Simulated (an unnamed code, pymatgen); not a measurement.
**Powder indexing, worked**

The list is the powder pattern of one crystalline phase, taken with neutrons of λ = 2.52 Å (absorption by B left out). Its formula is ZrNbBN.

Calculated pattern (pymatgen): kinematic powder neutron diffraction, constant wavelength, bound coherent scattering lengths of natural elements, Lorentz factor 1/(sin² θ cos θ), nuclear scattering alone, isotropic B of 0.43 Å² (Nb), 0.47 Å² (Zr), 0.69 Å² (N) and 0.61 Å² (B). In this Laue class inequivalent planes fall at the same angle; a line is named by one strong member, which may differ between radiations. Listed are lines of intensity 2 or more between 5° and 120°.

| 2θ (°) | I |
| --- | --- |
| 27.142 | 3.9 |
| 53.819 | 2.6 |
| 65.996 | 100.0 |
| 89.826 | 2.2 |
| 100.399 | 61.8 |
| 101.087 | 62.6 |
| 107.603 | 2.8 |

**Task.** Index the lines, give the cell and say what the absences tell of the space group.

The lines index on hexagonal axes, where 1/d² = 4(h² + hk + k²)/(3a²) + l²/c². Least squares over the listed lines gives 4/(3a²) = 0.125168 and 1/c² = 0.003853 Å⁻².

```
 2θ (°)  1/d² obs  hkl  1/d² calc
 27.142   0.03468  003    0.03468
 53.819   0.12902  101    0.12902
 65.996   0.18682  104    0.18682
 89.826   0.31398  107    0.31399
100.399   0.37179  018    0.37179
101.087   0.37550  110    0.37550
107.603   0.41019  113    0.41018
```

Cell: a = 3.2638 Å, c = 16.1093 Å; volume 148.6 Å³.

All indices obey -h+k+l=3n, so the lattice is rhombohedrally centred (R). The space group sets no further condition on zones or rows. Absences alone leave R3, R-3, R32, R3m and R-3m; intensities must choose among them.

In the model, 3 formula units of ZrNbBN fill the cell, 12.4 Å³ a site, density 7.00 g/cm³.

Structure used (ZrNbBN, R3m (no. 160)):

| site | atom | x | y | z |
| --- | --- | --- | --- | --- |
| 3a | Nb | 0 | 0 | 0.2492 |
| 3a | Zr | 2/3 | 1/3 | 0.0850 |
| 3a | N | 1/3 | 2/3 | 0.1692 |
| 3a | B | 2/3 | 1/3 | 0.3288 |

The structure is made up (other elements in a known structure type) and was relaxed with DFT (PBE) in that symmetry; it need not be stable.

Measured cost of the runs behind these results (ZrNbBN), all on 4 threads of Arm Neoverse V2, shared host:

| program | run | level | atoms | k-mesh | cutoff | wall time |
| --- | --- | --- | --- | --- | --- | --- |
| pymatgen | neutron powder pattern | – | – | – | – | 1.1 s |
| unnamed code | cell relaxation | PBE | 4 | 10×10×10 | 420 eV | 22 s |

[Logs are printed without paths, hosts, clocks, repeated set-up lines and the standing remarks that a program may print on its own settings, such as how far it seeks lower states.]

[A formula made up here can match a known compound.]
